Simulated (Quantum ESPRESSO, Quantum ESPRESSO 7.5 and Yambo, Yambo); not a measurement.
**HfS2 (1T monolayer): G0W0 with Yambo, start to end**

Wanted: ground state, empty states, screening and self-energy for HfS2 (1T monolayer).

Method: PBE and many-body steps on it, plane waves, in Quantum ESPRESSO 7.5 and Yambo 5.3.0.

## Step 1: Set-up

The cell holds 3 atoms: 1 Hf and 2 S. Cell: a = 3.654 Å, b = 3.654 Å, c = 16.000 Å, α = 90.0°, β = 90.0°, γ = 120.0°. Vacuum lies along c.

The structure was relaxed with PBE. The runs that relaxed it are not among those shown. Spin-orbit coupling is left out unless a step names it.

## Step 2: Ground state

This step: Quantum ESPRESSO 7.5; DFT, PBE, plane waves, norm-conserving pseudopotentials.

The ground-state density comes first.

pw.in

```
&control
  calculation = 'scf'
  prefix = 'x'
  outdir = 'o'
  pseudo_dir = 'pseudo'
/
&system
  ibrav = 0
  nat = 3
  ntyp = 2
  ecutwfc = 50.0
  nbnd = 17
  force_symmorphic = .true.
/
&electrons
  conv_thr = 1e-10
  electron_maxstep = 80
  mixing_beta = 0.5
/
ATOMIC_SPECIES
  Hf 178.49 Hf.upf
  S 32.06 S.upf
CELL_PARAMETERS angstrom
  3.6538054901 -0.0000000000 0.0000000000
  -1.8269027450 3.1642883749 0.0000000000
  0.0000000000 0.0000000000 16.0000000000
ATOMIC_POSITIONS crystal
  Hf 0.0000000000 0.0000000000 0.5000000000
  S 0.3333333333 0.6666666667 0.5901837155
  S 0.6666666667 0.3333333333 0.4098162845
K_POINTS automatic
  9 9 1 0 0 0
```

Launch:

```bash
> OMP_NUM_THREADS=1 mpirun -n 8 pw.x -nk 8 -in pw.in > pw.out
```

The log of the run:

```text
Program PWSCF v.7.5 starts

     This program is part of the open-source Quantum ESPRESSO suite
     for quantum simulation of materials; please cite
         "P. Giannozzi et al., J. Phys.:Condens. Matter 21 395502 (2009);
         "P. Giannozzi et al., J. Phys.:Condens. Matter 29 465901 (2017);
         "P. Giannozzi et al., J. Chem. Phys. 152 154105 (2020);
     in publications or presentations arising from this work. More details at
     Message from routine setup:
     using ibrav=0 with symmetry is DISCOURAGED, use correct ibrav instead

     G-vector sticks info

     bravais-lattice index     =            0
     lattice parameter (alat)  =       6.9047  a.u.
     unit-cell volume          =    1248.3549 (a.u.)^3
     number of atoms/cell      =            3
     number of atomic types    =            2
     number of electrons       =        24.00
     number of Kohn-Sham states=           17
     kinetic-energy cutoff     =      50.0000  Ry
     charge density cutoff     =     200.0000  Ry
     scf convergence threshold =      1.0E-10
     mixing beta               =       0.5000
     number of iterations used =            8  plain     mixing
     Exchange-correlation= PBE
                           (   1   4   3   4   0   0   0)

     celldm(1)=   6.904692  celldm(2)=   0.000000  celldm(3)=   0.000000
     celldm(4)=   0.000000  celldm(5)=   0.000000  celldm(6)=   0.000000

     crystal axes: (cart. coord. in units of alat)
               a(1) = (   1.000000  -0.000000   0.000000 )
               a(2) = (  -0.500000   0.866025   0.000000 )
               a(3) = (   0.000000   0.000000   4.378996 )

     reciprocal axes: (cart. coord. in units 2 pi/alat)
               b(1) = (  1.000000  0.577350 -0.000000 )
               b(2) = (  0.000000  1.154701 -0.000000 )
               b(3) = ( -0.000000 -0.000000  0.228363 )
     Pseudo is Norm-conserving + core correction, Zval = 12.0
     Generated using ONCVPSP code by D. R. Hamann
     Using radial grid of 1656 points,  8 beta functions with:
     Pseudo is Norm-conserving + core correction, Zval =  6.0
     Generated using ONCVPSP code by D. R. Hamann
     Using radial grid of 1146 points,  6 beta functions with:
     Hf               12.00   178.49000     Hf( 1.00)
     S                 6.00    32.06000     S ( 1.00)

     12 Sym. Ops., with inversion, found

   Cartesian axes

     site n.     atom                  positions (alat units)
         1        Hf     tau(   1) = (   0.0000000   0.0000000   2.1894981  )
         2        S      tau(   2) = (  -0.0000000   0.5773503   2.5844122  )
         3        S      tau(   3) = (   0.5000000   0.2886751   1.7945839  )

     number of k points=    12
                       cart. coord. in units 2pi/alat
        k(    1) = (   0.0000000   0.0000000   0.0000000), wk =   0.0246914
        k(    2) = (   0.0000000   0.1283001   0.0000000), wk =   0.1481481
        k(    3) = (   0.0000000   0.2566001   0.0000000), wk =   0.1481481
        k(    4) = (   0.0000000   0.3849002   0.0000000), wk =   0.1481481
        k(    5) = (   0.0000000   0.5132002   0.0000000), wk =   0.1481481
        k(    6) = (   0.1111111   0.1924501   0.0000000), wk =   0.1481481
        k(    7) = (   0.1111111   0.3207501   0.0000000), wk =   0.2962963
        k(    8) = (   0.1111111   0.4490502   0.0000000), wk =   0.2962963
        k(    9) = (   0.1111111   0.5773503   0.0000000), wk =   0.1481481
        k(   10) = (   0.2222222   0.3849002   0.0000000), wk =   0.1481481
        k(   11) = (   0.2222222   0.5132002   0.0000000), wk =   0.2962963
        k(   12) = (   0.3333333   0.5773503   0.0000000), wk =   0.0493827

     Dense  grid:    59669 G-vectors     FFT dimensions: (  32,  32, 144)

     Initial potential from superposition of free atoms

     starting charge      23.9981, renormalised to      24.0000
     Starting wfcs are   18 randomized atomic wfcs

     per-process dynamical memory:    46.3 Mb

     Self-consistent Calculation

     iteration #  1     ecut=    50.00 Ry     beta= 0.50

     Threshold (ethr) on eigenvalues was too large:
     Diagonalizing with lowered threshold

     total energy              =    -157.25732173 Ry
     estimated scf accuracy    <       0.22941860 Ry

     iteration #  2     ecut=    50.00 Ry     beta= 0.50

     total energy              =    -157.29607545 Ry
     estimated scf accuracy    <       0.09989221 Ry

     iteration #  3     ecut=    50.00 Ry     beta= 0.50

     total energy              =    -157.32027140 Ry
     estimated scf accuracy    <       0.01071945 Ry

     iteration #  4     ecut=    50.00 Ry     beta= 0.50

     total energy              =    -157.32143542 Ry
     estimated scf accuracy    <       0.00099606 Ry

     iteration #  5     ecut=    50.00 Ry     beta= 0.50

     total energy              =    -157.32156635 Ry
     estimated scf accuracy    <       0.00019409 Ry

     iteration #  6     ecut=    50.00 Ry     beta= 0.50

     total energy              =    -157.32161889 Ry
     estimated scf accuracy    <       0.00001429 Ry

     iteration #  7     ecut=    50.00 Ry     beta= 0.50

     total energy              =    -157.32162011 Ry
     estimated scf accuracy    <       0.00000156 Ry

     iteration #  8     ecut=    50.00 Ry     beta= 0.50

     total energy              =    -157.32162077 Ry
     estimated scf accuracy    <       0.00000040 Ry

     iteration #  9     ecut=    50.00 Ry     beta= 0.50

     total energy              =    -157.32162082 Ry
     estimated scf accuracy    <       0.00000002 Ry

     iteration # 10     ecut=    50.00 Ry     beta= 0.50

     total energy              =    -157.32162083 Ry
     estimated scf accuracy    <          1.6E-10 Ry

     iteration # 11     ecut=    50.00 Ry     beta= 0.50

     End of self-consistent calculation

          k = 0.0000 0.0000 0.0000 (  7467 PWs)   bands (ev):

   -63.5103 -32.1374 -32.0342 -32.0342 -14.2600 -12.8743  -5.4754  -4.0997
    -4.0997  -2.3280  -1.5118  -1.5118   0.5912   0.5912   1.3455   3.8131
     4.2238

          k = 0.0000 0.1283 0.0000 (  7463 PWs)   bands (ev):

   -63.5096 -32.1334 -32.0554 -32.0390 -14.1228 -12.8855  -5.3257  -4.3641
    -4.0283  -2.3163  -2.0739  -1.8235   0.5925   0.9924   1.6125   3.5995
     4.1536

          k = 0.0000 0.2566 0.0000 (  7445 PWs)   bands (ev):

   -63.5079 -32.1235 -32.1082 -32.0510 -13.7588 -12.9094  -5.0237  -4.6862
    -3.8821  -3.5951  -2.2979  -1.9364   0.3066   1.6863   2.0972   3.4276
     4.1624

          k = 0.0000 0.3849 0.0000 (  7434 PWs)   bands (ev):

     [... further k-points ...]

     highest occupied, lowest unoccupied level (ev):    -1.5118   -0.1464

!    total energy              =    -157.32162083 Ry
     estimated scf accuracy    <          3.6E-11 Ry

     The total energy is the sum of the following terms:
     one-electron contribution =    -523.40074776 Ry
     hartree contribution      =     261.53812010 Ry
     xc contribution           =     -41.21265863 Ry
     ewald contribution        =     145.75366546 Ry

     convergence has been achieved in  11 iterations

     XML data file, charge density, pseudopotentials, collected wavefunctions

=------------------------------------------------------------------------------=
   JOB DONE.
=------------------------------------------------------------------------------=
```

Wall time 7.8 s (8 MPI ranks of Arm Neoverse V1, shared host); peak memory 0.66 GiB.

This step gave:

```
total energy               : -2140.4697 eV
gap                        : 1.365 eV
k of the valence top       : 0, 0, 0
k of the conduction bottom : 0, 0.4444, 0
least direct gap           : 2.103 eV
```

The gap is indirect, with the least direct gap 0.74 eV higher.

## Step 3: Bands along the symmetry lines

The cheap functional maps the bands first; the places of the edges decide which points the dearer methods must see.

pw.in

```
&control
  calculation = 'bands'
  prefix = 'x'
  outdir = 'o'
  pseudo_dir = 'pseudo'
/
&system
  ibrav = 0
  nat = 3
  ntyp = 2
  ecutwfc = 50.0
  nbnd = 18
  force_symmorphic = .true.
/
&electrons
  conv_thr = 1e-9
  electron_maxstep = 80
  diago_full_acc = .true.
  diago_thr_init = 5e-6
/
ATOMIC_SPECIES
  Hf 178.49 Hf.upf
  S 32.06 S.upf
CELL_PARAMETERS angstrom
  3.6538054901 -0.0000000000 0.0000000000
  -1.8269027450 3.1642883749 0.0000000000
  0.0000000000 0.0000000000 16.0000000000
ATOMIC_POSITIONS crystal
  Hf 0.0000000000 0.0000000000 0.5000000000
  S 0.3333333333 0.6666666667 0.5901837155
  S 0.6666666667 0.3333333333 0.4098162845
K_POINTS crystal
  25
  0.00000000 0.00000000 0.00000000 1
  0.06250000 0.00000000 0.00000000 1
  0.12500000 0.00000000 0.00000000 1
  0.18750000 0.00000000 0.00000000 1
  0.25000000 0.00000000 0.00000000 1
  0.31250000 0.00000000 0.00000000 1
  0.37500000 0.00000000 0.00000000 1
  0.43750000 0.00000000 0.00000000 1
  0.50000000 0.00000000 0.00000000 1
  0.47916667 0.04166667 0.00000000 1
  0.45833333 0.08333333 0.00000000 1
  0.43750000 0.12500000 0.00000000 1
  0.41666666 0.16666666 0.00000000 1
  0.39583333 0.20833333 0.00000000 1
  0.37500000 0.25000000 0.00000000 1
  0.35416666 0.29166666 0.00000000 1
  0.33333333 0.33333333 0.00000000 1
  0.29166666 0.29166666 0.00000000 1
  0.25000000 0.25000000 0.00000000 1
  0.20833333 0.20833333 0.00000000 1
  0.16666666 0.16666666 0.00000000 1
  0.12500000 0.12500000 0.00000000 1
  0.08333333 0.08333333 0.00000000 1
  0.04166667 0.04166667 0.00000000 1
  0.00000000 0.00000000 0.00000000 1
```

The log of the run:

```text
[banner, memory and clock lines left out]
Program PWSCF v.7.5 starts

     Atomic positions and unit cell read from directory:
     o/x.save/

     Message from routine setup:
     using ibrav=0 with symmetry is DISCOURAGED, use correct ibrav instead

     G-vector sticks info

     bravais-lattice index     =            0
     lattice parameter (alat)  =       6.9047  a.u.
     unit-cell volume          =    1248.3549 (a.u.)^3
     number of atoms/cell      =            3
     number of atomic types    =            2
     number of electrons       =        24.00
     number of Kohn-Sham states=           18
     kinetic-energy cutoff     =      50.0000  Ry
     charge density cutoff     =     200.0000  Ry
     Exchange-correlation= PBE
                           (   1   4   3   4   0   0   0)

     celldm(1)=   6.904692  celldm(2)=   0.000000  celldm(3)=   0.000000
     celldm(4)=   0.000000  celldm(5)=   0.000000  celldm(6)=   0.000000

     crystal axes: (cart. coord. in units of alat)
               a(1) = (   1.000000  -0.000000   0.000000 )
               a(2) = (  -0.500000   0.866025   0.000000 )
               a(3) = (   0.000000   0.000000   4.378996 )

     reciprocal axes: (cart. coord. in units 2 pi/alat)
               b(1) = (  1.000000  0.577350 -0.000000 )
               b(2) = (  0.000000  1.154701 -0.000000 )
               b(3) = ( -0.000000 -0.000000  0.228363 )
     Pseudo is Norm-conserving + core correction, Zval = 12.0
     Generated using ONCVPSP code by D. R. Hamann
     Using radial grid of 1656 points,  8 beta functions with:
     Pseudo is Norm-conserving + core correction, Zval =  6.0
     Generated using ONCVPSP code by D. R. Hamann
     Using radial grid of 1146 points,  6 beta functions with:
     Hf               12.00   178.49000     Hf( 1.00)
     S                 6.00    32.06000     S ( 1.00)

     12 Sym. Ops., with inversion, found

   Cartesian axes

     site n.     atom                  positions (alat units)
         1        Hf     tau(   1) = (   0.0000000   0.0000000   2.1894981  )
         2        S      tau(   2) = (  -0.0000000   0.5773503   2.5844122  )
         3        S      tau(   3) = (   0.5000000   0.2886751   1.7945839  )

     number of k points=    25
                       cart. coord. in units 2pi/alat
        k(    1) = (   0.0000000   0.0000000   0.0000000), wk =   0.0800000
        k(    2) = (   0.0625000   0.0360844   0.0000000), wk =   0.0800000
        k(    3) = (   0.1250000   0.0721688   0.0000000), wk =   0.0800000
[...]
[... 13 further rows ...]
        k(   24) = (   0.0416667   0.0721688   0.0000000), wk =   0.0800000
        k(   25) = (   0.0000000   0.0000000   0.0000000), wk =   0.0800000

     Dense  grid:    59669 G-vectors     FFT dimensions: (  32,  32, 144)

     The potential is recalculated from file :
     o/x.save/charge-density

     Starting wfcs are   18 randomized atomic wfcs

     Band Structure Calculation

     End of band structure calculation

          k = 0.0000 0.0000 0.0000 (  7467 PWs)   bands (ev):

   -63.5103 -32.1374 -32.0342 -32.0342 -14.2600 -12.8742  -5.4754  -4.0997
    -4.0997  -2.3279  -1.5117  -1.5117   0.5913   0.5913   1.3455   3.8129
     4.2238   4.2238

          k = 0.0625 0.0361 0.0000 (  7473 PWs)   bands (ev):

   -63.5101 -32.1361 -32.0411 -32.0357 -14.2157 -12.8779  -5.4267  -4.1993
[...]
3.9664   4.1956

          k = 0.1250 0.0722 0.0000 (  7483 PWs)   bands (ev):

[...]
4.1432   4.3065

[...]
k = 0.0417 0.0722 0.0000 (  7471 PWs)   bands (ev):

[...]
3.9695   4.1952

          k = 0.0000 0.0000 0.0000 (  7467 PWs)   bands (ev):

   -63.5103 -32.1374 -32.0342 -32.0342 -14.2600 -12.8742  -5.4754  -4.0997
    -4.0997  -2.3279  -1.5117  -1.5117   0.5913   0.5913   1.3455   3.8129
     4.2238   4.2239

     XML data file, pseudopotentials, collected wavefunctions
```

Wall time 4.9 s (8 MPI ranks); peak memory 0.54 GiB.

This step gave:

| Quantity | Value |
| --- | --- |
| gap | 1.346 eV |
| k of the valence top | 0, 0, 0 |
| k of the conduction bottom | 0.5, 0, 0 |
| least direct gap | 2.103 eV |

The gap is 1.346 eV, −0.019 eV from the run before at this level.

The electronic bands at the labelled points (eV, zero at the top of the highest filled band):

```
  point  band 9  band 10  band 11  band 12  band 13  band 14  band 15  band 16
      Γ   -2.59    -0.82     0.00     0.00     2.10     2.10     2.86     5.32
halfway   -2.34    -2.32    -0.87    -0.48     1.73     3.35     3.72     5.05
      M   -2.36    -2.20    -1.23    -1.05     1.35     4.11     4.15     6.25
halfway   -2.34    -2.16    -1.83    -1.31     2.16     3.85     3.94     5.64
      K   -3.35    -1.79    -1.79    -1.72     2.81     3.66     3.66     5.93
halfway   -2.64    -2.08    -1.51    -0.52     2.46     2.70     4.13     5.05
      Γ   -2.59    -0.82     0.00     0.00     2.10     2.10     2.86     5.32
```

## Step 4: Empty states on the mesh, 6×6×1 mesh, 98 bands

The sums over transitions need many empty states on a uniform mesh; this step solves for them.

pw.in

```
&control
  calculation = 'nscf'
  prefix = 'x'
  outdir = 'o'
  pseudo_dir = 'pseudo'
/
&system
  ibrav = 0
  nat = 3
  ntyp = 2
  ecutwfc = 50.0
  nbnd = 98
  force_symmorphic = .true.
/
&electrons
  conv_thr = 1e-9
  electron_maxstep = 80
  diago_full_acc = .true.
  diago_thr_init = 5e-6
/
ATOMIC_SPECIES
  Hf 178.49 Hf.upf
  S 32.06 S.upf
CELL_PARAMETERS angstrom
  3.6538054901 -0.0000000000 0.0000000000
  -1.8269027450 3.1642883749 0.0000000000
  0.0000000000 0.0000000000 16.0000000000
ATOMIC_POSITIONS crystal
  Hf 0.0000000000 0.0000000000 0.5000000000
  S 0.3333333333 0.6666666667 0.5901837155
  S 0.6666666667 0.3333333333 0.4098162845
K_POINTS automatic
  6 6 1 0 0 0
```

Launch:

```bash
> OMP_NUM_THREADS=1 mpirun -n 8 pw.x -nk 4 -in pw.in > pw.out
```

The log of the run:

```text
[banner, memory and clock lines left out]
Program PWSCF v.7.5 starts

     Atomic positions and unit cell read from directory:
     o/x.save/

     Message from routine setup:
     using ibrav=0 with symmetry is DISCOURAGED, use correct ibrav instead

     bravais-lattice index     =            0
     lattice parameter (alat)  =       6.9047  a.u.
     unit-cell volume          =    1248.3549 (a.u.)^3
     number of atoms/cell      =            3
     number of atomic types    =            2
     number of electrons       =        24.00
     number of Kohn-Sham states=           98
     kinetic-energy cutoff     =      50.0000  Ry
     charge density cutoff     =     200.0000  Ry
     Exchange-correlation= PBE
                           (   1   4   3   4   0   0   0)

     celldm(1)=   6.904692  celldm(2)=   0.000000  celldm(3)=   0.000000
     celldm(4)=   0.000000  celldm(5)=   0.000000  celldm(6)=   0.000000

     crystal axes: (cart. coord. in units of alat)
               a(1) = (   1.000000  -0.000000   0.000000 )
               a(2) = (  -0.500000   0.866025   0.000000 )
               a(3) = (   0.000000   0.000000   4.378996 )

     reciprocal axes: (cart. coord. in units 2 pi/alat)
               b(1) = (  1.000000  0.577350 -0.000000 )
               b(2) = (  0.000000  1.154701 -0.000000 )
               b(3) = ( -0.000000 -0.000000  0.228363 )
     Pseudo is Norm-conserving + core correction, Zval = 12.0
     Generated using ONCVPSP code by D. R. Hamann
     Using radial grid of 1656 points,  8 beta functions with:
     Pseudo is Norm-conserving + core correction, Zval =  6.0
     Generated using ONCVPSP code by D. R. Hamann
     Using radial grid of 1146 points,  6 beta functions with:
     Hf               12.00   178.49000     Hf( 1.00)
     S                 6.00    32.06000     S ( 1.00)

     12 Sym. Ops., with inversion, found

   Cartesian axes

     site n.     atom                  positions (alat units)
         1        Hf     tau(   1) = (   0.0000000   0.0000000   2.1894981  )
         2        S      tau(   2) = (  -0.0000000   0.5773503   2.5844122  )
         3        S      tau(   3) = (   0.5000000   0.2886751   1.7945839  )

     number of k points=     7
                       cart. coord. in units 2pi/alat
        k(    1) = (   0.0000000   0.0000000   0.0000000), wk =   0.0555556
        k(    2) = (   0.0000000   0.1924501   0.0000000), wk =   0.3333333
        k(    3) = (   0.0000000   0.3849002   0.0000000), wk =   0.3333333
        k(    4) = (   0.0000000  -0.5773503   0.0000000), wk =   0.1666667
        k(    5) = (   0.1666667   0.2886751   0.0000000), wk =   0.3333333
        k(    6) = (   0.1666667   0.4811252   0.0000000), wk =   0.6666667
        k(    7) = (   0.3333333   0.5773503   0.0000000), wk =   0.1111111

     Dense  grid:    59669 G-vectors     FFT dimensions: (  32,  32, 144)

     The potential is recalculated from file :
     o/x.save/charge-density

     Starting wfcs are   18 randomized atomic wfcs +   80 random wfcs

     Band Structure Calculation

     End of band structure calculation

          k = 0.0000 0.0000 0.0000 (  7467 PWs)   bands (ev):

   -63.5103 -32.1374 -32.0342 -32.0342 -14.2600 -12.8742  -5.4754  -4.0997
    -4.0997  -2.3279  -1.5117  -1.5117   0.5913   0.5913   1.3455   3.8129
     4.2238   4.2238   4.5512   4.7977   5.1603   6.8160   7.5685   8.2182
[...]
31.9109  32.0218

          k = 0.0000 0.1925 0.0000 (  7451 PWs)   bands (ev):

[...]
32.4577  33.3245

          k = 0.0000 0.3849 0.0000 (  7434 PWs)   bands (ev):

[...]
29.1868  29.5625  30.1090  30.4147  30.4552  30.5482  30.9161  31.1458
    31.5246  31.7822  31.8222  31.9076  32.3907  32.5409  32.8383  33.1236
    33.3602  33.5171

          k = 0.0000-0.5774 0.0000 (  7462 PWs)   bands (ev):

     [... further k-points ...]

     highest occupied, lowest unoccupied level (ev):    -1.5117   -0.1655

     XML data file, pseudopotentials, collected wavefunctions
```

Elapsed: 9.5 s, on 8 MPI ranks; peak memory 0.64 GiB; 68 s of CPU time.

This step gave:

```
gap                                                           : 1.346 eV
k of the valence top                                          : 0, 0, 0
k of the conduction bottom                                    : 0, -0.5, 0
least direct gap                                              : 2.103 eV
k points computed                                             : 7
lowest point of the top converged band, above the valence top : 33.53 eV
```

On this mesh the gap is 1.346 eV.

[end of part 1 of 2]

[Paths, hosts, dates, memory and timing lines, banners, echoed tables and standing remarks are left out of the program output.]

[Logs are printed without paths, hosts, clocks, repeated set-up lines and the standing remarks that a program may print on its own settings, such as how far it seeks lower states.]

[Runs of the session that timed out or met a known fault of the program may be left out.]

[Hosts, paths, dates, database ids (printed as entryN), source tags and the programs' standing remarks are cut or masked in the printed files.]
